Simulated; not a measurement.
Computed results, one entry a study. Some values are withheld and marked by numbers in brackets.

### SrMgNCl (built on the sites of a database entry of Sr2NCl): from the cell to its phonons

It takes space group R3m (No. 160, trigonal). Conventional cell: a = 3.612 Å, b = 3.612 Å, c = 19.819 Å, α = 90.00°, β = 90.00°, γ = 120.00°. Nearest to Mg lie 3 N at 2.28 Å and 3 Cl at 2.91 Å. Nearest to Sr lie 3 N at 2.53 Å and 3 Cl at 3.04 Å. N has 3 Mg at 2.28 Å and 3 Sr at 2.53 Å nearest. Nearest to Cl lie 3 Mg at 2.91 Å and 3 Sr at 3.04 Å. Farther neighbours and most contacts between anions are not listed.

```
Mg Sr N Cl
1.0
     1.80597    1.04267    6.60633
    -1.80597    1.04267    6.60633
     0.00000   -2.08535    6.60633
Mg Sr N Cl
1 1 1 1
Direct
  0.22396 0.22396 0.22396
  0.77178 0.77178 0.77178
  0.51108 0.51108 0.51108
  0.99318 0.99318 0.99318
```

| Property | Result |
| --- | --- |
| method | DFT PBE, scalar-relativistic, plane waves, norm-conserving pseudopotentials |
| program | unnamed code |
| settings of one run | cutoff 1240 eV, 9×9×9 k-mesh, fixed occupations |
| cost | 1 run, 8.7 min in all on 8 threads of Intel Xeon Platinum 8488C (Sapphire Rapids), shared host (the runs of this entry) |
| notes | The structure was built from a prototype and need not be the compound’s stable phase. The program’s warnings: metallic iterate. The starting cell was built on a prototype and not taken from a measurement, so the phase need not exist. Averaged over orientations, the strongest Raman line at 532 nm and 300 K is at 310 cm⁻¹, among the modes without the field; their longitudinal partners can be Raman active too. The tensors are the static, non-resonant ones, while 532 nm light (2.33 eV) lies above the computed gap. These are harmonic frequencies at zero temperature: anharmonic shifts, linewidths and thermal expansion are left out. |
| space group (within 0.01 Å) | R3m |
| volume per atom | 18.7 Å³ |
| gap on the k-mesh | 2.12 eV |
| highest optical mode at the zone centre (no LO-TO term) | [1] |
| top of the zone-centre spectrum with the field | 494 cm⁻¹ |
| lowest optical zone-centre mode | 94.2 cm⁻¹ |
| mean high-frequency dielectric constant | 4.86 |
| mean static dielectric constant | 15.3 |
| largest Born charge (third of the trace) | -2.75 e |
| imaginary modes at Γ (the only wavevector solved) | none |

Q: Give the missing entries.

[1] highest optical mode at the zone centre (no LO-TO term) (SrMgNCl (built on the sites of a database entry of Sr2NCl)): 424 cm⁻¹. Without the field, the optical modes at Γ span 94 to 424 cm⁻¹.

[Logs are printed without paths, hosts, clocks, repeated set-up lines and the standing remarks that a program may print on its own settings, such as how far it seeks lower states.]

[Hosts, paths, dates, database ids (printed as entryN), source tags and the programs' standing remarks are cut or masked in the printed files.]
